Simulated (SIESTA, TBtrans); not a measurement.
# Green-function transport: 17 atomic layers of InAs(001), As-terminated, between Mo(100) leads (relaxed at zero bias, lead layers held), part 2 of 3

A study of how the conductance of 17 atomic layers of InAs(001), As-terminated, between Mo(100) leads (relaxed at zero bias, lead layers held) changes with the level of theory. The current runs along the third cell vector; the first and last atoms are layers of the leads.

SIESTA 5.4.2 and TBtrans 5.4.2; PBE, numerical atomic orbitals (DZP), PseudoDojo norm-conserving files converted to PSML; other levels are named step by step (the session's first sound run).

So far. Step 2 (Relaxing the channel): The path lists 8 of the run's 9 geometries; the energy of the last one is missing from the table. From the first geometry to the last the energy changes by -0.979 eV. Step 3 (One principal layer of the lead): SIESTA lists orbital radii in bohr. The longest on the lead's atoms, 7.78 bohr, is 4.12 Å, so two such orbitals overlap up to 8.23 Å; the nearest atoms of layers two apart are 8.21 Å apart.

### 4. The junction at zero bias, case PBE, DZP, periodic

This step: PBE, numerical atomic orbitals (DZP), PseudoDojo norm-conserving files converted to PSML; periodic run of the junction (SIESTA 5.4.2).

System of this step: 17 atomic layers of InAs(001), As-terminated, between Mo(100) leads as built, then relaxed. The cell holds 43 atoms: 26 Mo, 9 As and 8 In. Its edges and angles: a = 4.469 Å, b = 4.469 Å, c = 46.660 Å, α = 90.0°, β = 90.0°, γ = 90.0°. Regions: left electrode layer, 8 atoms (8 Mo); scattering region, 27 atoms (10 Mo, 9 As and 8 In); right electrode layer, 8 atoms (8 Mo). The structure's axis is c.

The junction runs as a periodic cell, and its Hamiltonian is saved for the transmission.

File DEV.fdf:

```
SystemLabel DEV
NumberOfAtoms 43
NumberOfSpecies 3
%block ChemicalSpeciesLabel
  1 42 Mo
  2 33 As
  3 49 In
%endblock ChemicalSpeciesLabel
LatticeConstant 1.0 Ang
%block LatticeVectors
  4.468915 0.000000 0.000000
  0.000000 4.468915 0.000000
  0.000000 0.000000 46.659815
%endblock LatticeVectors
AtomicCoordinatesFormat Ang
%block AtomicCoordinatesAndAtomicSpecies
  0.000000 0.000000 0.790000 1
  2.234457 2.234457 0.790000 1
  2.234457 0.000000 2.370000 1
  0.000000 2.234457 2.370000 1
  0.000000 0.000000 3.950000 1
  2.234457 2.234457 3.950000 1
  2.234457 0.000000 5.530000 1
  0.000000 2.234457 5.530000 1
  -0.000000 -0.000001 7.093994 1
  2.234457 2.234457 7.152163 1
  2.234457 -0.000001 8.640844 1
  -0.000000 2.234457 8.593872 1
  0.000001 -0.000000 10.018817 2
  2.234457 -0.000000 11.893746 3
  2.234458 2.234457 13.442475 2
  -0.000000 2.234457 14.993212 3
  -0.000000 -0.000000 16.495108 2
  2.234457 -0.000000 18.008969 3
  2.234457 2.234457 19.516582 2
  -0.000000 2.234457 21.032444 3
  -0.000000 -0.000000 22.551544 2
  2.234457 -0.000000 24.064831 3
  2.234457 2.234457 25.585747 2
  -0.000000 2.234457 27.087334 3
  -0.000000 -0.000000 28.606591 2
  2.234457 -0.000000 30.101295 3
  2.234457 2.234457 31.656066 2
  -0.000000 2.234457 33.198725 3
  -0.000001 -0.000000 35.076991 2
  2.234457 -0.000001 36.498386 1
  -0.000001 2.234457 36.457307 1
  -0.000001 -0.000001 37.997346 1
  2.234457 2.234457 37.934537 1
  2.234456 -0.000001 39.584603 1
  0.000003 2.234460 39.595222 1
  0.000000 0.000000 41.129815 1
  2.234457 2.234457 41.129815 1
  2.234457 0.000000 42.709815 1
  0.000000 2.234457 42.709815 1
  0.000000 0.000000 44.289815 1
  2.234457 2.234457 44.289815 1
  2.234457 0.000000 45.869815 1
  0.000000 2.234457 45.869815 1
%endblock AtomicCoordinatesAndAtomicSpecies
XC.Functional GGA
XC.Authors PBE
PAO.BasisSize DZP
PAO.EnergyShift 0.01 Ry
PAO.SplitNorm 0.15
Mesh.Cutoff 300 Ry
ElectronicTemperature 300 K
Spin non-polarized
MaxSCFIterations 200
SCF.MustConverge true
SCF.DM.Tolerance 0.0001
SCF.H.Tolerance 0.001 eV
SCF.Mixer.Method Pulay
SCF.Mixer.Weight 0.05
SCF.Mixer.History 10
WriteMullikenPop 1
%block kgrid.MonkhorstPack
  6 0 0 0.0
  0 6 0 0.0
  0 0 2 0.0
%endblock kgrid.MonkhorstPack
%block TS.Elecs
  Left
  Right
%endblock TS.Elecs
%block TS.Elec.Left
  HS ELEC.TSHS
  DM-init bulk
  chemical-potential Left
  semi-inf-direction -A3
  electrode-position 1
  bulk true
  Eta 0.0001 eV
  Out-of-core true
  tbt.Out-of-core false
%endblock TS.Elec.Left
%block TS.Elec.Right
  HS ELEC.TSHS
  DM-init bulk
  chemical-potential Right
  semi-inf-direction +A3
  electrode-position end -1
  bulk true
  Eta 0.0001 eV
  Out-of-core true
  tbt.Out-of-core false
%endblock TS.Elec.Right
%block TS.ChemPots
  Left
  Right
%endblock TS.ChemPots
%block TS.ChemPot.Left
  mu V/2
  contour.eq
    begin
      C-Left
      T-Left
    end
%endblock TS.ChemPot.Left
%block TS.Contour.C-Left
  part circle
  from -80.0 eV + V/2 to -10 kT + V/2
  points 40
  method g-legendre
%endblock TS.Contour.C-Left
%block TS.Contour.T-Left
  part tail
  from prev to inf
  points 10
  method g-fermi
%endblock TS.Contour.T-Left
%block TS.ChemPot.Right
  mu -V/2
  contour.eq
    begin
      C-Right
      T-Right
    end
%endblock TS.ChemPot.Right
%block TS.Contour.C-Right
  part circle
  from -80.0 eV - V/2 to -10 kT - V/2
  points 40
  method g-legendre
%endblock TS.Contour.C-Right
%block TS.Contour.T-Right
  part tail
  from prev to inf
  points 10
  method g-fermi
%endblock TS.Contour.T-Right
TS.Elecs.Neglect.Principal true
TS.Contours.Eq.Pole 2.5 eV
%block TS.Contours.nEq
  neq
%endblock TS.Contours.nEq
%block TS.Contour.nEq.neq
  part line
  from -|V|/2 - 5 kT to |V|/2 + 5 kT
  delta 0.02 eV
  method mid-rule
%endblock TS.Contour.nEq.neq
Diag.ParallelOverK true
SaveElectrostaticPotential true
DM.UseSaveDM true
SolutionMethod diagon
TS.HS.Save true
```

Started as:

```sh
$ OMP_NUM_THREADS=1 mpirun -n 4 siesta DEV.fdf > periodic.scf0.out
```

The program printed:

```text
[set-up: chosen lines alone; mixer, timer, moment and ruler lines and repeats of a warning are left out throughout]
                           *  WELCOME TO SIESTA  *
reinit: Reading from file DEV.fdf
reinit: System Label: DEV
Semicore shell(s) with  8 electrons included in the valence for Mo
Semicore shell(s) with 10 electrons included in the valence for As
Semicore shell(s) with 10 electrons included in the valence for In
# WARNING: This information might be incomplete!
siesta: System type = bulk
initatomlists: Number of atoms, orbitals, and projectors:     43   800   774
redata: Spin configuration                          = none
redata: Mesh Cutoff                                 =   300.0000 Ry
redata: Max. number of SCF Iter                     =      200
Total number of electrons:   603.000000
siesta: k-grid: Number of k-points = 46
Attempting to read DM from file... Failed...
InitMesh: MESH = 48 x 48 x 500 = 1152000
InitMesh: Mesh cutoff (required, used) =   300.000   317.363 Ry
[...]
iscf     Eharris(eV)        E_KS(eV)     FreeEng(eV)     dDmax    Ef(eV) dHmax(eV)
   scf:    1   -89385.471044   -89909.285629   -89909.327415  1.196680 -2.241796 92.511767
   scf:    2   -22165.021173   -68656.206732   -68656.296280  1.414497 -3.949894**********
   scf:    3   -87487.319612   -90014.817155   -90014.859971  1.477031 -2.550349 72.505666
   scf:    4   -90034.856998   -90043.852712   -90043.896929  0.128637 -2.588268 56.133680
   scf:    5   -90083.778836   -90074.587351   -90074.633287  0.088773 -2.624825 37.627004
   scf:    6   -90113.236461   -90096.970596   -90097.014923  0.057698 -2.761875 22.165990
   scf:    7   -90121.551088   -90111.556344   -90111.582418  0.114778 -2.976757  6.530548
   scf:    8   -90129.870502   -90122.191781   -90122.221279  0.206691 -3.282001  4.715702
   scf:    9   -90125.250595   -90124.305370   -90124.348898  0.089626 -3.428956  6.102534
   scf:   10   -90120.330817   -90123.131567   -90123.179803  0.032517 -3.466721 11.390633
   scf:   11   -90121.997662   -90124.920919   -90124.964544  0.049957 -3.495848  5.055876
   scf:   12   -90125.020111   -90125.582151   -90125.628357  0.015777 -3.498011  2.408485
   scf:   13   -90125.697127   -90125.677867   -90125.723814  0.004589 -3.502123  1.201850
   scf:   14   -90125.687311   -90125.702654   -90125.747156  0.005471 -3.497222  0.592355
   scf:   15   -90125.712719   -90125.711237   -90125.755848  0.003354 -3.503028  0.542641
   scf:   16   -90125.708948   -90125.713671   -90125.758881  0.002019 -3.510486  0.424269
   scf:   17   -90125.698402   -90125.713921   -90125.758608  0.003228 -3.515506  0.621900
   scf:   18   -90125.722901   -90125.722090   -90125.766971  0.001718 -3.517784  0.116697
   scf:   19   -90125.723621   -90125.723022   -90125.767803  0.001305 -3.519728  0.066363
   scf:   20   -90125.723176   -90125.723150   -90125.767958  0.000657 -3.522051  0.040470
   scf:   21   -90125.723483   -90125.723352   -90125.768134  0.000568 -3.522238  0.024185
   scf:   22   -90125.723510   -90125.723435   -90125.768210  0.000155 -3.522298  0.019148
   scf:   23   -90125.723719   -90125.723593   -90125.768329  0.000465 -3.522652  0.013005
   scf:   24   -90125.723650   -90125.723623   -90125.768344  0.000124 -3.522644  0.008171
   scf:   25   -90125.723632   -90125.723628   -90125.768346  0.000033 -3.522641  0.006408
   scf:   26   -90125.723635   -90125.723631   -90125.768350  0.000046 -3.522599  0.005053
   scf:   27   -90125.723635   -90125.723634   -90125.768354  0.000064 -3.522497  0.003908
   scf:   28   -90125.723632   -90125.723633   -90125.768355  0.000049 -3.522453  0.003472
   scf:   29   -90125.723634   -90125.723634   -90125.768356  0.000034 -3.522427  0.002049
   scf:   30   -90125.723633   -90125.723633   -90125.768356  0.000016 -3.522447  0.001595
   scf:   31   -90125.723632   -90125.723633   -90125.768357  0.000025 -3.522459  0.000688
SCF Convergence by DM+H criterion
max |DM_out - DM_in|         :     0.0000250350
max |H_out - H_in|      (eV) :     0.0006883611
SCF cycle converged after 31 iterations
[...]
siesta: E_KS(eV) =           -90125.7236
[...]
Max    0.504169    constrained
[...]
siesta: Final energy (eV):
siesta:  Band Struct. =  -15984.974204
siesta:       Kinetic =   43480.249024
siesta:       Hartree =  192907.895838
siesta:         Edftu =       0.000000
siesta:       Eso     =       0.000000
siesta:    Ext. field =       0.000000
siesta:         Exch. =  -16343.070511
siesta:         Corr. =   -1117.531375
siesta:     Bulk bias =       0.000000
siesta:   Exch.-corr. =  -17460.601886
siesta:  Ion-electron = -431282.550285
siesta:       Ion-ion =  122229.283676
siesta:       Ekinion =       0.000000
siesta: D3 dispersion =       0.000000
siesta:         Total =  -90125.723633
siesta:         Fermi =      -3.522459
[...]
WARNING: BASIS_ENTHALPY and BASIS_HARRIS_ENTHALPY files are deprecated. They will be removed in future releases.
[...]
Job completed
Job completed
```

Elapsed: 13 min, on 4 MPI ranks of Arm Neoverse V2, shared host; peak memory 2 GiB.

This step gave:

```yaml
free_energy: -90125.7684 eV
fermi_energy: -3.522 eV
orbitals: 800
lead_step: 0.007743 eV
```

This run is periodic; the leads' self-energies come in only at the next step. Counted from each run's Fermi level, the end layer's on-site energies lie 0.0077 eV from those of the bulk electrode, a small step on average. The largest force on an atom between the electrode layers is 0.50 eV/Å.

### 5. Transmission at zero bias, case PBE, DZP, periodic

This step: PBE, numerical atomic orbitals (DZP), PseudoDojo norm-conserving files converted to PSML; Hamiltonian of the periodic cell between leads' self-energies (TBtrans 5.4.2).

T(E) comes from the Green function of the saved Hamiltonian with both leads attached, energy by energy.

File TBT.fdf:

```
TS.Voltage 0 eV
TBT.HS DEV.TSHS
%block TBT.k
  12 0 0 0.0
  0 12 0 0.0
  0 0 1 0.0
%endblock TBT.k
%block TBT.Contour.line
  from -1.02 eV to 1.02 eV
  delta 0.04 eV
  method mid-rule
%endblock TBT.Contour.line
TBT.T.Bulk true
TBT.DOS.Gf true
TBT.T.Eig 0
TBT.Elecs.Eta 0.0001 eV
%include DEV.fdf
```

Started as:

```sh
$ OMP_NUM_THREADS=1 mpirun -n 4 tbtrans TBT.fdf > periodic.tbt0.out
```

The program printed:

```text
[set-up: chosen lines alone; mixer, timer, moment and ruler lines and repeats of a warning are left out throughout]
                           *  WELCOME TO TBtrans  *
reinit: Reading from file TBT.fdf
reinit: System Label: DEV
tbt: Number of transport k-points = 74
tbt: Electronic temperature (reference)             =  300.0000 K
tbt: No applied bias
tbt:           >> Electrodes <<
tbt: >> Left
tbt:   Chemical shift                               =    0.000000 eV
tbt:   Electronic temperature                       =  300.000000 K
tbt:   Electrode self-energy imaginary Eta          =  0.1000E-03 eV
tbt: >> Right
tbt:   Chemical shift                               =    0.000000 eV
tbt:   Electronic temperature                       =  300.000000 K
tbt:   Electrode self-energy imaginary Eta          =  0.1000E-03 eV
ts:              >> TBtrans contour <<
 Left principal cell is extending out with 128 elements:
    Atom 7 connects with atom 1
    Orbital 122 connects with orbital 8
    Hamiltonian value: |H(122,7608)|@R=2 =  0.431E-06 eV
    Overlap          :  S(122,7608)|@R=2 = -0.528E-11
 Right principal cell is extending out with 128 elements:
    Atom 1 connects with atom 7
    Orbital 8 connects with orbital 122
    Hamiltonian value: |H(8,11522)|@R=-2 =  0.431E-06 eV
    Overlap          :  S(8,11522)|@R=-2 = -0.528E-11
Region (27): [A]-device
  [ 9 -- 35 ]
  [ 1 -- 8 ]
  [ 9 -- 14 ]
  [ 36 -- 43 ]
  [ 28 -- 35 ]
Region (5): [TRI] device region
tbt: [memory] sum of electrode and sparse: 22.070 MB
tbt: Estimated file size of DEV.TBT.nc: 11.571 MB
[...]
Currents (ensure entire Fermi function window):
Left -> Right, V [V] / I [A]:  0.00000     V /  0.00000     A
Left -> Right, V [V] / P [W]:  0.00000     V /  0.00000     W
```

Elapsed: 5.9 min, on 4 MPI ranks; peak memory 0.28 GiB.

This step gave:

```yaml
transmission_at_the_fermi_level: 0.03359
open_channels_of_the_lead: 3.318
conductance: 0.02779 G₀
conductance_per_area: 1.08e13 S/m²
```

One spin. The transmission by energy, zero at the Fermi level:

energy (eV), transmission and a bar:
```
   -1.000      0.031 ###
   -0.920      0.031 ###
   -0.880      0.045 ####
   -0.800      0.005 
   -0.720      0.020 ##
   -0.600      0.004 
   -0.520      0.002 
   -0.440      0.001 
   -0.320      0.005 
   -0.240      0.002 
   -0.160      0.009 #
   -0.040      0.042 ####
    0.000      0.034 ###
    0.040      0.013 #
    0.160      0.004 
    0.240      0.002 
    0.320      0.015 #
    0.440      0.040 ####
    0.520      0.048 #####
    0.560      0.077 #######
    0.600      0.050 #####
    0.720      0.142 ##############
    0.800      0.153 ###############
    0.920      0.253 ########################
    1.000      0.311 ##############################
```

At the mean Fermi level; k in fractions of b1, b2. Transmission by k, the first 40 of 74 rows:

| k1 | k2 | weight | t |
| --- | --- | --- | --- |
| -0.4167 | 0 | 0.01389 | 7.45e-4 |
| -0.3333 | 0 | 0.01389 | 0.02224 |
| -0.25 | 0 | 0.01389 | 0.3712 |
| -0.1667 | 0 | 0.01389 | 0.3603 |
| -0.08333 | 0 | 0.01389 | 0.007594 |
| 0 | 0 | 0.006944 | 2.86e-6 |
| 0.5 | 0 | 0.006944 | 6.97e-9 |
| -0.4167 | 0.08333 | 0.01389 | 1.29e-6 |
| -0.3333 | 0.08333 | 0.01389 | 9.51e-4 |
| -0.25 | 0.08333 | 0.01389 | 0.07515 |
| -0.1667 | 0.08333 | 0.01389 | 0.0285 |
| -0.08333 | 0.08333 | 0.01389 | 0.01793 |
| 0 | 0.08333 | 0.01389 | 0.008044 |
| 0.08333 | 0.08333 | 0.01389 | 0.01793 |
| 0.1667 | 0.08333 | 0.01389 | 0.0285 |
| 0.25 | 0.08333 | 0.01389 | 0.07515 |
| 0.3333 | 0.08333 | 0.01389 | 9.51e-4 |
| 0.4167 | 0.08333 | 0.01389 | 1.29e-6 |
| 0.5 | 0.08333 | 0.01389 | 2.21e-10 |
| -0.4167 | 0.1667 | 0.01389 | 2.40e-7 |
| -0.3333 | 0.1667 | 0.01389 | 1.52e-7 |
| -0.25 | 0.1667 | 0.01389 | 3.83e-7 |
| -0.1667 | 0.1667 | 0.01389 | 0.2188 |
| -0.08333 | 0.1667 | 0.01389 | 0.03036 |
| 0 | 0.1667 | 0.01389 | 0.3401 |
| 0.08333 | 0.1667 | 0.01389 | 0.03036 |
| 0.1667 | 0.1667 | 0.01389 | 0.2188 |
| 0.25 | 0.1667 | 0.01389 | 3.83e-7 |
| 0.3333 | 0.1667 | 0.01389 | 1.52e-7 |
| 0.4167 | 0.1667 | 0.01389 | 2.40e-7 |
| 0.5 | 0.1667 | 0.01389 | 2.67e-14 |
| -0.4167 | 0.25 | 0.01389 | 8.50e-8 |
| -0.3333 | 0.25 | 0.01389 | 1.61e-7 |
| -0.25 | 0.25 | 0.01389 | 7.31e-8 |
| -0.1667 | 0.25 | 0.01389 | 2.78e-7 |
| -0.08333 | 0.25 | 0.01389 | 0.08702 |
| 0 | 0.25 | 0.01389 | 0.3684 |
| 0.08333 | 0.25 | 0.01389 | 0.08702 |
| 0.1667 | 0.25 | 0.01389 | 2.78e-7 |
| 0.25 | 0.25 | 0.01389 | 7.31e-8 |

Mulliken DOS an atom, one spin over height of the atomic layer and energy from the Fermi level.

Values in states/eV, 12 rows by 16 columns, each cell a mean:
```
0.72 0.31 0.18 0.17 0.14 0.12 0.12 0.12 0.12 0.11 0.13 0.17 0.19 0.20 0.90 1.96
0.66 0.33 0.22 0.17 0.13 0.11 0.11 0.11 0.11 0.11 0.12 0.15 0.21 0.21 0.98 2.10
0.58 0.32 0.19 0.12 0.08 0.07 0.06 0.05 0.06 0.06 0.07 0.11 0.18 0.20 1.02 2.15
0.46 0.29 0.15 0.07 0.05 0.03 0.03 0.03 0.03 0.03 0.04 0.06 0.14 0.18 1.12 2.55
0.49 0.38 0.19 0.06 0.03 0.01 0.01 0.01 0.01 0.01 0.02 0.05 0.15 0.26 1.06 2.38
0.42 0.37 0.19 0.10 0.05 0.02 0.01 0.01 0.01 0.02 0.04 0.07 0.15 0.23 0.68 1.54
0.38 0.32 0.20 0.13 0.08 0.04 0.03 0.03 0.02 0.03 0.07 0.09 0.17 0.20 0.71 1.77
0.36 0.31 0.14 0.07 0.04 0.02 0.02 0.02 0.02 0.02 0.03 0.05 0.12 0.20 0.73 1.75
0.40 0.32 0.13 0.07 0.02 0.01 0.01 0.01 0.01 0.01 0.02 0.03 0.09 0.19 0.52 0.90
0.50 0.43 0.09 0.04 0.02 0.01 0.01 0.01 0.01 0.01 0.02 0.03 0.08 0.27 0.74 0.80
0.65 0.50 0.11 0.06 0.07 0.06 0.08 0.11 0.06 0.07 0.06 0.04 0.08 0.25 0.76 0.87
0.59 0.32 0.09 0.07 0.11 0.10 0.14 0.18 0.11 0.12 0.11 0.06 0.08 0.16 0.53 0.74
```
Columns: height of the atomic layer (Å) from 7.12 to 39.6 (not evenly spaced); rows upwards: energy from the Fermi level (eV) from -1 to 1.

One spin. Open channels of the lead against energy, zero at the Fermi level:

| energy (eV) | open channels of the lead |
| --- | --- |
| -1.000 | 3.60 |
| -0.920 | 3.43 |
| -0.800 | 3.32 |
| -0.720 | 3.26 |
| -0.600 | 3.23 |
| -0.520 | 3.12 |
| -0.440 | 3.07 |
| -0.320 | 3.46 |
| -0.240 | 3.35 |
| -0.160 | 3.29 |
| -0.040 | 3.32 |
| 0.000 | 3.32 |
| 0.040 | 3.37 |
| 0.160 | 3.82 |
| 0.240 | 4.34 |
| 0.320 | 4.48 |
| 0.440 | 4.60 |
| 0.520 | 5.09 |
| 0.600 | 5.04 |
| 0.720 | 5.07 |
| 0.800 | 5.54 |
| 0.920 | 5.71 |
| 1.000 | 5.59 |

One spin; device region. Density of states, device against energy, zero at the Fermi level; read off at these points:

energy (eV), density of states, device (states/eV) and a bar from the least value:
```
   -1.000        6.6 ##
   -0.920        8.3 ########
   -0.880        8.2 ########
   -0.800        8.7 #########
   -0.720        9.9 ##############
   -0.640        8.8 ##########
   -0.600        8.3 ########
   -0.520        6.1 
   -0.440        6.0 
   -0.360        8.3 ########
   -0.320        9.1 ###########
   -0.240        9.7 #############
   -0.160       10.8 #################
   -0.120        9.9 #############
   -0.040        9.7 #############
    0.000       12.4 ######################
    0.040        9.0 ##########
    0.120        8.6 #########
    0.160        8.8 ##########
    0.240       14.2 ############################
    0.320       14.8 ##############################
    0.360       14.1 ############################
    0.440       13.8 ###########################
    0.520       11.8 ####################
    0.560       13.7 ##########################
    0.600       12.4 ######################
    0.640       12.9 ########################
    0.720       13.7 ##########################
    0.800       13.5 ##########################
    0.840       14.4 #############################
    0.880       13.3 #########################
    0.920       12.9 ########################
    1.000       12.8 #######################
```

The conductance is 0.0278 G0. That is a thermal mean; T at the Fermi level itself gives 0.0336 G0, and T(E) is not smooth near it. By hand: With G0 = 2e²/h = 77.48 µS, G = 0.0278 × 77.48 µS = 2.15 µS, a resistance of 464 kΩ a cell. Per area that is a resistance of 0.0927 Ω µm². The largest transmission lies at k = (-0.25, 0.00), 0.37.

(Continued in part 3 of 3.)

[Logs are printed without paths, hosts, clocks, repeated set-up lines and the standing remarks that a program may print on its own settings, such as how far it seeks lower states.]

[Hosts, paths, dates, database ids (printed as entryN), source tags and the programs' standing remarks are cut or masked in the printed files.]

[The hand estimate by Mott's formula is printed only where it lies within 25 % of the full integral.]
